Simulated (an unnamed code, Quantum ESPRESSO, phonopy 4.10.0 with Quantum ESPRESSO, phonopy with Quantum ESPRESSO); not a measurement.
**NaBeI3 (Pm-3m): converging finite-displacement phonons**

Wanted: convergence of finite-displacement phonons of NaBeI3 (Pm-3m).

Calculated with Quantum ESPRESSO 7.5; DFT PBE, scalar-relativistic, plane waves, JTH PAW pseudopotentials (first level).

Most raw output is cut from this account.

The structure was built from a prototype and need not be the compound's stable phase.

### Step 1. Set-up

It takes space group Pm-3m (No. 221, cubic). The conventional cell has a = 5.194 Å, b = 5.194 Å, c = 5.194 Å, α = 90.00°, β = 90.00°, γ = 90.00°. Nearest to Na lie 12 I at 3.67 Å. Nearest to Be lie 6 I at 2.60 Å. I has 2 Be at 2.60 Å and 4 Na at 3.67 Å nearest. Farther neighbours and most contacts between anions are not listed.

### Step 2. A probe with smearing

A cheap run with smearing and empty bands tells whether the crystal has a gap, which sets the smearing width and the k meshes later on.

This step: DFT PBE, scalar-relativistic, plane waves, PAW; PAW set soft_1 (unnamed code).

File input.yaml:

```yaml
crystal:
  lattice:
    - [5.194, 0.0, 0.0]
    - [0.0, 5.194, 0.0]
    - [0.0, 0.0, 5.194]
  atoms:
    - { symbol: Na, position: [0.0, 0.0, 0.0] }
    - { symbol: Be, position: [0.5, 0.5, 0.5] }
    - { symbol: I, position: [0.5, 0.5, 0.0] }
    - { symbol: I, position: [0.5, 0.0, 0.5] }
    - { symbol: I, position: [0.0, 0.5, 0.5] }
kpoints:
  mp_grid: { grid: [4, 4, 4] }
hamiltonian:
  xc: pbe
  pseudopotentials: { kind: paw, paw: { folder: soft_1 } }
scf:
  occupations: { method: gaussian, width: 0.1 }
output:
  forces: true
  stress: true
  eigenvalues: true
```

Launch:

```bash
$ dft run input.yaml --threads 4 --pin off --max-ram 9216MiB --backend cpu --events-out ev --progress --plain --runs-dir out
```

The job ended after 1.4 s (4 threads of Arm Neoverse V2, shared host; peak memory 0.41 GiB).

Worked out from the results:

```yaml
pressure: 5.144 GPa
volume_per_atom: 28.02 Å³
gap_on_the_k_mesh: 0 eV
```

No gap opens on this mesh, so smearing is kept; the start stands at 5.1 GPa.

### Step 3. Relaxing the cell, Quantum ESPRESSO PBE

A level has its own equilibrium cell, which is sought here. Plane waves with JTH PAW potentials: the basis doesn't move with the atoms and converges with the cutoff.

This step: DFT PBE, scalar-relativistic, plane waves, JTH PAW pseudopotentials (Quantum ESPRESSO 7.5).

File relax.py:

```python
import os
import numpy as np
from ase.io import read, write
from ase.calculators.espresso import Espresso, EspressoProfile
from ase.constraints import FixSymmetry
from ase.optimize import BFGS
from ase.filters import FrechetCellFilter

def calculator(label):
    return Espresso(profile=EspressoProfile(command='mpirun -n 4 pw.x -nk 4', pseudo_dir=os.path.abspath('pseudo')), directory=label,
                    pseudopotentials={'Na': 'Na.upf', 'Be': 'Be.upf', 'I': 'I.upf'}, kpts=(8, 8, 8),
                    input_data=dict(ecutwfc=68.0, ecutrho=340.0, occupations='smearing', smearing='fd', degauss=0.00735, conv_thr=1e-10,
                                    mixing_beta=0.7, electron_maxstep=200, tprnfor=True, tstress=True, disk_io='none'))

atoms = read('POSCAR')
atoms.set_constraint(FixSymmetry(atoms, symprec=1e-3))
atoms.calc = calculator('relax')
opt = BFGS(FrechetCellFilter(atoms), trajectory='relax.traj')
if not opt.run(fmax=0.002, steps=80):
    raise RuntimeError('relaxation not converged')
print('cell', atoms.cell.cellpar().round(4), 'volume per atom', round(atoms.get_volume() / len(atoms), 4))
```

File POSCAR:

```
Na Be I 
 1.0000000000000000
     5.1940000000000000    0.0000000000000000    0.0000000000000000
     0.0000000000000000    5.1940000000000000    0.0000000000000000
     0.0000000000000000    0.0000000000000000    5.1940000000000000
 Na  Be  I  
   1   1   3
Direct
  0.0000000000000000  0.0000000000000000  0.0000000000000000
  0.5000000000000000  0.5000000000000000  0.5000000000000000
  0.5000000000000000  0.5000000000000000  0.0000000000000000
  0.5000000000000000  0.0000000000000000  0.5000000000000000
  0.0000000000000000  0.5000000000000000  0.5000000000000000
```

Launch:

```bash
$ python relax.py
```

The steps of the relaxation:

| step | energy less that of the first step (eV) | volume (Å³) |
| --- | --- | --- |
| 1 | 0.0000 | 140.12 |
| 2 | -0.0339 | 141.21 |
| 3 | -0.3133 | 159.21 |
| 4 | -0.3194 | 162.29 |
| 5 | -0.3196 | 162.86 |

| conventional cell, symmetrised | before | after | change |
| --- | --- | --- | --- |
| a (Å) | 5.194 | 5.461 | +5.1 % |
| b (Å) | 5.194 | 5.461 | +5.1 % |
| c (Å) | 5.194 | 5.461 | +5.1 % |
| volume (Å³/atom) | 28.02 | 32.57 | +16.2 % |

The relaxed structure:

```
CELL_PARAMETERS angstrom
5.46105 0.00000 0.00000
0.00000 5.46105 0.00000
0.00000 0.00000 5.46105
ATOMIC_POSITIONS crystal
Na 0.00000 0.00000 0.00000
Be 0.50000 0.50000 0.50000
I 0.50000 0.50000 0.00000
I 0.50000 0.00000 0.50000
I 0.00000 0.50000 0.50000
```

Numbers from this step:

```
volume per atom : 32.57 Å³
```

The cutoff is raised for this step, since the stress converges more slowly than the forces and a low one would shrink the cell.

### Step 4. Displaced cells, shift 0.02 Å

At the zone centre all cells move alike, so single atoms of the unit cell are moved, by 0.02 Å along the few directions that symmetry leaves unlike.

File forces.py:

```python
import os
import numpy as np
from ase.io import read, write
from ase.calculators.espresso import Espresso, EspressoProfile
from glob import glob

def calculator(label):
    return Espresso(profile=EspressoProfile(command='mpirun -n 4 pw.x -nk 4', pseudo_dir=os.path.abspath('pseudo')), directory=label,
                    pseudopotentials={'Na': 'Na.upf', 'Be': 'Be.upf', 'I': 'I.upf'}, kpts=(8, 8, 8),
                    input_data=dict(ecutwfc=50.0, ecutrho=250.0, occupations='smearing', smearing='fd', degauss=0.00735, conv_thr=1e-10,
                                    mixing_beta=0.7, electron_maxstep=200, tprnfor=True, tstress=False, disk_io='none'))

forces = []
for name in sorted(glob('POSCAR-*')):
    atoms = read(name, format='vasp')
    atoms.calc = calculator(name.replace('POSCAR', 'disp'))
    forces.append(atoms.get_forces())
    print(name, 'energy', round(atoms.get_potential_energy(), 6), 'eV  largest force', round(float(abs(forces[-1]).max()), 5), 'eV/A', flush=True)
np.save('forces.npy', np.array(forces))
```

File POSCAR:

```
Na Be I 
 1.0000000000000000
     5.4610457000000023    0.0000000000000000    0.0000000000000000
     0.0000000000000000    5.4610457000000023    0.0000000000000000
     0.0000000000000000    0.0000000000000000    5.4610457000000023
 Na  Be  I  
   1   1   3
Direct
  0.0000000000000000  0.0000000000000000  0.0000000000000000
  0.5000000000000000  0.5000000000000000  0.5000000000000000
  0.5000000000000000  0.5000000000000000  0.0000000000000000
  0.5000000000000000  0.0000000000000000  0.5000000000000000
  0.0000000000000000  0.5000000000000000  0.5000000000000000
```

File displace.py:

```python
import phonopy
from phonopy.interface.calculator import read_crystal_structure, write_supercells_with_displacements

cell, info = read_crystal_structure('POSCAR', interface_mode='vasp')
ph = phonopy.Phonopy(cell, supercell_matrix=[1, 1, 1], primitive_matrix='P')
ph.generate_displacements(distance=0.02)
write_supercells_with_displacements('vasp', ph.supercell, ph.supercells_with_displacements)
ph.save('phonopy_disp.yaml')
print(len(ph.supercells_with_displacements), 'displaced supercells of', len(ph.supercell), 'atoms')
```

Launch:

```bash
$ python displace.py
$ python forces.py
```

The largest force components lie between 0.0031 and 0.078 eV/Å; forces this small want a tight SCF. The forces are taken at 50 Ry, well under the cutoff of the relaxation, so they carry a larger basis error.

### Step 5. From forces to phonons, shift 0.02 Å

Forces over shifts give the constants, symmetry fills in the rest, and the drift of the forces is removed so that the acoustic modes vanish at Γ.

File phonons.py:

```python
import numpy as np
import phonopy

ph = phonopy.load('phonopy_disp.yaml', produce_fc=False, is_nac=False)
f = np.load('forces.npy')
ph.forces = f - f.mean(axis=1, keepdims=True)
ph.produce_force_constants()
ph.symmetrize_force_constants()
ph.run_qpoints([[0, 0, 0]])
print('THz', np.round(ph.qpoints.frequencies[0], 3))
ph.set_irreps([0, 0, 0], degeneracy_tolerance=0.05)
ph.show_irreps()
```

Launch:

```bash
$ python phonons.py
```

Worked out from the results:

| Property | Result |
| --- | --- |
| highest optical zone-centre mode (no LO-TO term) | 81.16 cm⁻¹ |
| lowest optical zone-centre mode | -333 cm⁻¹ |

No LO-TO term; unit eigenvectors of the mass-weighted matrix. Modes at Γ, with each element's share of the kinetic energy (negative means imaginary):

| mode | frequency (cm⁻¹) | symmetry | Na % | Be % | I % |
| --- | --- | --- | --- | --- | --- |
| 1 | -333.0 | T1u | 0 | 97 | 3 |
| 2 | -333.0 | T1u | 0 | 97 | 3 |
| 3 | -333.0 | T1u | 0 | 97 | 3 |
| 4 | -41.8 | T1u | 94 | 0 | 6 |
| 5 | -41.8 | T1u | 94 | 0 | 6 |
| 6 | -41.8 | T1u | 94 | 0 | 6 |
| 7 | 0.0 | T1u | 6 | 2 | 92 |
| 8 | 0.0 | T1u | 6 | 2 | 92 |
| 9 | 0.0 | T1u | 6 | 2 | 92 |
| 10 | 9.0 | T2u | 0 | 0 | 100 |
| 11 | 9.0 | T2u | 0 | 0 | 100 |
| 12 | 9.0 | T2u | 0 | 0 | 100 |
| 13 | 81.2 | T1u | 1 | 0 | 99 |
| 14 | 81.2 | T1u | 1 | 0 | 99 |
| 15 | 81.2 | T1u | 1 | 0 | 99 |

Displacements in mode 3 (-333.0 cm⁻¹), the largest set to 1:
```
Na1 -0.03  0.00  0.00
Be2  1.00  0.00  0.00
I3  -0.01  0.00  0.00
I4  -0.01  0.00  0.00
I5  -0.04  0.00  0.00
```

Displacements in mode 14 (81.2 cm⁻¹), the largest set to 1:
```
Na1 -0.22  0.05  0.03
Be2  0.32 -0.07 -0.04
I3  -0.49  0.11 -0.14
I4  -0.49 -0.23  0.07
I5   1.00  0.11  0.07
```

The lowest optical mode at Γ is imaginary, 333i cm⁻¹.

### Step 6. Forces on displaced atoms, shift 0.001 Å

A small shift can drown in the noise of the forces and a large one picks up anharmonic terms, so the shift is scanned.

forces.py is that of step 4.

POSCAR is that of step 4.

displace.py: that of step 4 with these lines changed.

```diff
@@ -5,3 +5,3 @@
 ph = phonopy.Phonopy(cell, supercell_matrix=[1, 1, 1], primitive_matrix='P')
-ph.generate_displacements(distance=0.02)
+ph.generate_displacements(distance=0.001)
 write_supercells_with_displacements('vasp', ph.supercell, ph.supercells_with_displacements)
```

Launch:

```bash
$ python displace.py
$ python forces.py
```

The largest force components lie between 1.6e-4 and 0.0044 eV/Å; forces this small want a tight SCF.

### Step 7. Force constants by phonopy, shift 0.001 Å

phonons.py is that of step 5.

Launch:

```bash
$ python phonons.py
```

The highest optical mode goes from 81.2 cm⁻¹ in the first run to 80.6 cm⁻¹ in the same cell.

### Step 8. The two compared: Quantum ESPRESSO PBE JTH PAW 50 (own cell), shift 0.02 A and Quantum ESPRESSO PBE JTH PAW 50, shift 0.001 A

Both runs label their modes, so like is set beside like.

Numbers from this step:

```yaml
root_mean_square_difference: 8.51 cm⁻¹
largest_difference: 17 cm⁻¹
```

Optical modes, paired by symmetry label. Frequencies side by side, by row:

| q (reciprocal lattice) | mode | Quantum ESPRESSO PBE JTH PAW 50 (own cell), shift 0.02 A (cm⁻¹) | Quantum ESPRESSO PBE JTH PAW 50, shift 0.001 A (cm⁻¹) |
| --- | --- | --- | --- |
| 0 0 0 | 1 | -333 | -350 |
| 0 0 0 | 2 | -333 | -350 |
| 0 0 0 | 3 | -333 | -350 |
| 0 0 0 | 4 | -41.75 | -41.17 |
| 0 0 0 | 5 | -41.75 | -41.17 |
| 0 0 0 | 6 | -41.75 | -41.17 |
| 0 0 0 | 10 | 8.96 | 8.83 |
| 0 0 0 | 11 | 8.96 | 8.83 |
| 0 0 0 | 12 | 8.96 | 8.83 |
| 0 0 0 | 13 | 81.16 | 80.58 |
| 0 0 0 | 14 | 81.16 | 80.58 |
| 0 0 0 | 15 | 81.16 | 80.58 |

The largest difference on the solved modes is 17.0 cm⁻¹, 5.1 % of the first level's largest frequency in size, on a mode that goes from 333i to 350i cm⁻¹.

### Step 9. Displaced cells, shift 0.005 Å

forces.py is that of step 6.

POSCAR is that of step 6.

displace.py: that of step 6 with these lines changed.

```diff
@@ -5,3 +5,3 @@
 ph = phonopy.Phonopy(cell, supercell_matrix=[1, 1, 1], primitive_matrix='P')
-ph.generate_displacements(distance=0.001)
+ph.generate_displacements(distance=0.005)
 write_supercells_with_displacements('vasp', ph.supercell, ph.supercells_with_displacements)
```

Launch:

```bash
$ python displace.py
$ python forces.py
```

The largest force components lie between 8.1e-4 and 0.022 eV/Å; forces this small want a tight SCF.

### Step 10. Force constants by phonopy, shift 0.005 Å

phonons.py is that of step 7.

Launch:

```bash
$ python phonons.py
```

The highest optical mode goes from 81.2 cm⁻¹ in the first run to 80.6 cm⁻¹ in the same cell.

### Step 11. The two compared: Quantum ESPRESSO PBE JTH PAW 50 (own cell), shift 0.02 A and Quantum ESPRESSO PBE JTH PAW 50, shift 0.005 A

Numbers from this step:

```yaml
root_mean_square_difference: 7.99 cm⁻¹
largest_difference: 15.94 cm⁻¹
```

Optical modes, paired by symmetry label. Frequencies side by side, by row:

| q (reciprocal lattice) | mode | Quantum ESPRESSO PBE JTH PAW 50 (own cell), shift 0.02 A (cm⁻¹) | Quantum ESPRESSO PBE JTH PAW 50, shift 0.005 A (cm⁻¹) |
| --- | --- | --- | --- |
| 0 0 0 | 1 | -333 | -348.9 |
| 0 0 0 | 2 | -333 | -348.9 |
| 0 0 0 | 3 | -333 | -348.9 |
| 0 0 0 | 4 | -41.75 | -40.74 |
| 0 0 0 | 5 | -41.75 | -40.74 |
| 0 0 0 | 6 | -41.75 | -40.74 |
| 0 0 0 | 10 | 8.96 | 8.81 |
| 0 0 0 | 11 | 8.96 | 8.81 |
| 0 0 0 | 12 | 8.96 | 8.81 |
| 0 0 0 | 13 | 81.16 | 80.62 |
| 0 0 0 | 14 | 81.16 | 80.62 |
| 0 0 0 | 15 | 81.16 | 80.62 |

The largest difference on the solved modes is 15.9 cm⁻¹, 4.8 % of the first level's largest frequency in size, on a mode that goes from 333i to 349i cm⁻¹.

### Step 12. Forces on displaced atoms, shift 0.05 Å

forces.py is that of step 9.

POSCAR is that of step 9.

displace.py: that of step 9 with these lines changed.

```diff
@@ -5,3 +5,3 @@
 ph = phonopy.Phonopy(cell, supercell_matrix=[1, 1, 1], primitive_matrix='P')
-ph.generate_displacements(distance=0.005)
+ph.generate_displacements(distance=0.05)
 write_supercells_with_displacements('vasp', ph.supercell, ph.supercells_with_displacements)
```

Launch:

```bash
$ python displace.py
$ python forces.py
```

The largest force components lie between 0.017 and 0.13 eV/Å.

### Step 13. From forces to phonons, shift 0.05 Å

phonons.py is that of step 10.

Launch:

```bash
$ python phonons.py
```

The highest optical mode goes from 81.2 cm⁻¹ in the first run to 83.3 cm⁻¹ in the same cell.

### Step 14. Side by side: Quantum ESPRESSO PBE JTH PAW 50 (own cell), shift 0.02 A and Quantum ESPRESSO PBE JTH PAW 50, shift 0.05 A

Numbers from this step:

* root-mean-square difference: 29.68 cm⁻¹
* largest difference: 52.69 cm⁻¹

Optical modes, paired by symmetry label. Frequencies side by side, by row:

| q (reciprocal lattice) | mode | Quantum ESPRESSO PBE JTH PAW 50 (own cell), shift 0.02 A (cm⁻¹) | Quantum ESPRESSO PBE JTH PAW 50, shift 0.05 A (cm⁻¹) |
| --- | --- | --- | --- |
| 0 0 0 | 1 | -333 | -280.3 |
| 0 0 0 | 2 | -333 | -280.3 |
| 0 0 0 | 3 | -333 | -280.3 |
| 0 0 0 | 4 | -41.75 | -69 |
| 0 0 0 | 5 | -41.75 | -69 |
| 0 0 0 | 6 | -41.75 | -69 |
| 0 0 0 | 10 | 8.96 | 9.82 |
| 0 0 0 | 11 | 8.96 | 9.82 |
| 0 0 0 | 12 | 8.96 | 9.82 |
| 0 0 0 | 13 | 81.16 | 83.28 |
| 0 0 0 | 14 | 81.16 | 83.28 |
| 0 0 0 | 15 | 81.16 | 83.28 |

The largest difference on the solved modes is 52.7 cm⁻¹, 16 % of the first level's largest frequency in size, on a mode that goes from 333i to 280i cm⁻¹.

### Step 15. Forces on displaced atoms, shift 0.1 Å

forces.py is that of step 12.

POSCAR is that of step 12.

displace.py: that of step 12 with these lines changed.

```diff
@@ -5,3 +5,3 @@
 ph = phonopy.Phonopy(cell, supercell_matrix=[1, 1, 1], primitive_matrix='P')
-ph.generate_displacements(distance=0.05)
+ph.generate_displacements(distance=0.1)
 write_supercells_with_displacements('vasp', ph.supercell, ph.supercells_with_displacements)
```

Launch:

```bash
$ python displace.py
$ python forces.py
```

The largest force components lie between 0.036 and 0.22 eV/Å.

### Step 16. Force constants by phonopy, shift 0.1 Å

phonons.py is that of step 13.

Launch:

```bash
$ python phonons.py
```

The highest optical mode goes from 81 cm⁻¹ in the first run to 85 cm⁻¹ in the same cell.

### Step 17. The two compared: Quantum ESPRESSO PBE JTH PAW 50 (own cell), shift 0.02 A and Quantum ESPRESSO PBE JTH PAW 50, shift 0.1 A

Worked out from the results:

```yaml
root_mean_square_difference: 37.54 cm⁻¹
largest_difference: 70.35 cm⁻¹
```

Optical modes, paired by symmetry label. Frequencies side by side, by row:

| q (reciprocal lattice) | mode | Quantum ESPRESSO PBE JTH PAW 50 (own cell), shift 0.02 A (cm⁻¹) | Quantum ESPRESSO PBE JTH PAW 50, shift 0.1 A (cm⁻¹) |
| --- | --- | --- | --- |
| 0 0 0 | 1 | -333 | -262.6 |
| 0 0 0 | 2 | -333 | -262.6 |
| 0 0 0 | 3 | -333 | -262.6 |
| 0 0 0 | 4 | -41.75 | -67.55 |
| 0 0 0 | 5 | -41.75 | -67.55 |
| 0 0 0 | 6 | -41.75 | -67.55 |
| 0 0 0 | 10 | 8.96 | 12.3 |
| 0 0 0 | 11 | 8.96 | 12.3 |
| 0 0 0 | 12 | 8.96 | 12.3 |
| 0 0 0 | 13 | 81.16 | 84.59 |
| 0 0 0 | 14 | 81.16 | 84.59 |
| 0 0 0 | 15 | 81.16 | 84.59 |

The largest difference on the solved modes is 70.3 cm⁻¹, 21 % of the first level's largest frequency in size, on a mode that goes from 333i to 263i cm⁻¹.

### Step 18. Forces on displaced atoms, shift 0.2 Å

forces.py is that of step 15.

POSCAR is that of step 15.

displace.py: that of step 15 with these lines changed.

```diff
@@ -5,3 +5,3 @@
 ph = phonopy.Phonopy(cell, supercell_matrix=[1, 1, 1], primitive_matrix='P')
-ph.generate_displacements(distance=0.1)
+ph.generate_displacements(distance=0.2)
 write_supercells_with_displacements('vasp', ph.supercell, ph.supercells_with_displacements)
```

Launch:

```bash
$ python displace.py
$ python forces.py
```

The largest force components lie between 0.062 and 0.35 eV/Å.

### Step 19. From forces to phonons, shift 0.2 Å

phonons.py is that of step 16.

Launch:

```bash
$ python phonons.py
```

The highest optical mode goes from 81 cm⁻¹ in the first run to 87 cm⁻¹ in the same cell.

### Step 20. Side by side: Quantum ESPRESSO PBE JTH PAW 50 (own cell), shift 0.02 A and Quantum ESPRESSO PBE JTH PAW 50, shift 0.2 A

Worked out from the results:

| Quantity | Value |
| --- | --- |
| root-mean-square difference | 48.02 cm⁻¹ |
| largest difference | 93.12 cm⁻¹ |

Optical modes, paired by symmetry label. Frequencies side by side, by row:

| q (reciprocal lattice) | mode | Quantum ESPRESSO PBE JTH PAW 50 (own cell), shift 0.02 A (cm⁻¹) | Quantum ESPRESSO PBE JTH PAW 50, shift 0.2 A (cm⁻¹) |
| --- | --- | --- | --- |
| 0 0 0 | 1 | -333 | -239.9 |
| 0 0 0 | 2 | -333 | -239.9 |
| 0 0 0 | 3 | -333 | -239.9 |
| 0 0 0 | 4 | -41.75 | -62.35 |
| 0 0 0 | 5 | -41.75 | -62.35 |
| 0 0 0 | 6 | -41.75 | -62.35 |
| 0 0 0 | 10 | 8.96 | 18.81 |
| 0 0 0 | 11 | 8.96 | 18.81 |
| 0 0 0 | 12 | 8.96 | 18.81 |
| 0 0 0 | 13 | 81.16 | 86.8 |
| 0 0 0 | 14 | 81.16 | 86.8 |
| 0 0 0 | 15 | 81.16 | 86.8 |

The largest difference on the solved modes is 93.1 cm⁻¹, 28 % of the first level's largest frequency in size, on a mode that goes from 333i to 240i cm⁻¹.

### Step 21. All levels side by side

Results are set side by side.

Optical modes at the zone centre, no LO-TO term. Levels:

| level | volume (Å³/atom) | highest (cm⁻¹) | median (cm⁻¹) | lowest optical (cm⁻¹) | imaginary modes |
| --- | --- | --- | --- | --- | --- |
| Quantum ESPRESSO PBE JTH PAW 50 (own cell), shift 0.02 A | 32.57 | 81.2 | -16.4 | -333 | 6 |
| Quantum ESPRESSO PBE JTH PAW 50, shift 0.001 A | 32.57 | 80.6 | -16.2 | -350 | 6 |
| Quantum ESPRESSO PBE JTH PAW 50, shift 0.005 A | 32.57 | 80.6 | -16 | -348.9 | 6 |
| Quantum ESPRESSO PBE JTH PAW 50, shift 0.05 A | 32.57 | 83.3 | -29.6 | -280.3 | 6 |
| Quantum ESPRESSO PBE JTH PAW 50, shift 0.1 A | 32.57 | 84.6 | -27.6 | -262.6 | 6 |
| Quantum ESPRESSO PBE JTH PAW 50, shift 0.2 A | 32.57 | 86.8 | -21.8 | -239.9 | 6 |

The highest mode spans 80.6 to 86.8 cm⁻¹ over the rows.

### Step 22. Summary of results

```yaml
space_group_after_relaxation: Pm-3m
highest_and_lowest_optical_mode_quantum_espresso_pbe_jth_paw_50_own_cell_shift_0p02_a: 81 and -333 cm⁻¹
highest_and_lowest_optical_mode_quantum_espresso_pbe_jth_paw_50_shift_0p001_a: 81 and -350 cm⁻¹
highest_and_lowest_optical_mode_quantum_espresso_pbe_jth_paw_50_shift_0p005_a: 81 and -349 cm⁻¹
highest_and_lowest_optical_mode_quantum_espresso_pbe_jth_paw_50_shift_0p05_a: 83 and -280 cm⁻¹
highest_and_lowest_optical_mode_quantum_espresso_pbe_jth_paw_50_shift_0p1_a: 85 and -263 cm⁻¹
highest_and_lowest_optical_mode_quantum_espresso_pbe_jth_paw_50_shift_0p2_a: 87 and -240 cm⁻¹
highest_optical_zone_centre_mode_no_lo_to_term_first_level: 81.2 cm⁻¹
```

**Reading.** No other member stays within 1 cm⁻¹ of the first run. With Quantum ESPRESSO PBE the optical modes of NaBeI3 at the zone centre run from 333i to 81 cm⁻¹, so the structure is a saddle point at this level. The rows at large shifts hold anharmonic terms. Every level has imaginary modes at the zone centre, so this structure is a saddle point. Against the first run, shift 0.005 Å comes nearest (15.9 cm⁻¹ at most) and shift 0.2 Å is farthest (93.1 cm⁻¹). The first run is the reference of this series, not a converged limit; all members share its relaxed cell. Only the limit of small shifts gives harmonic frequencies; anharmonic terms grow as the square of the shift, soonest in soft modes. Linewidths and thermal expansion are left out. Spin-orbit coupling is left out, which can matter for the heavy elements here. The functional closes or nearly closes the gap here, so the crystal was run with smearing as for a metal, whatever it is in nature. The structure is a hypothetical one, built on a prototype.

[Host names and launcher messages were left out of these logs when they were recorded.]

[Logs are printed without paths, hosts, clocks, repeated set-up lines and the standing remarks that a program may print on its own settings, such as how far it seeks lower states.]

[Hosts, paths, dates, database ids (printed as entryN), source tags and the programs' standing remarks are cut or masked in the printed files.]
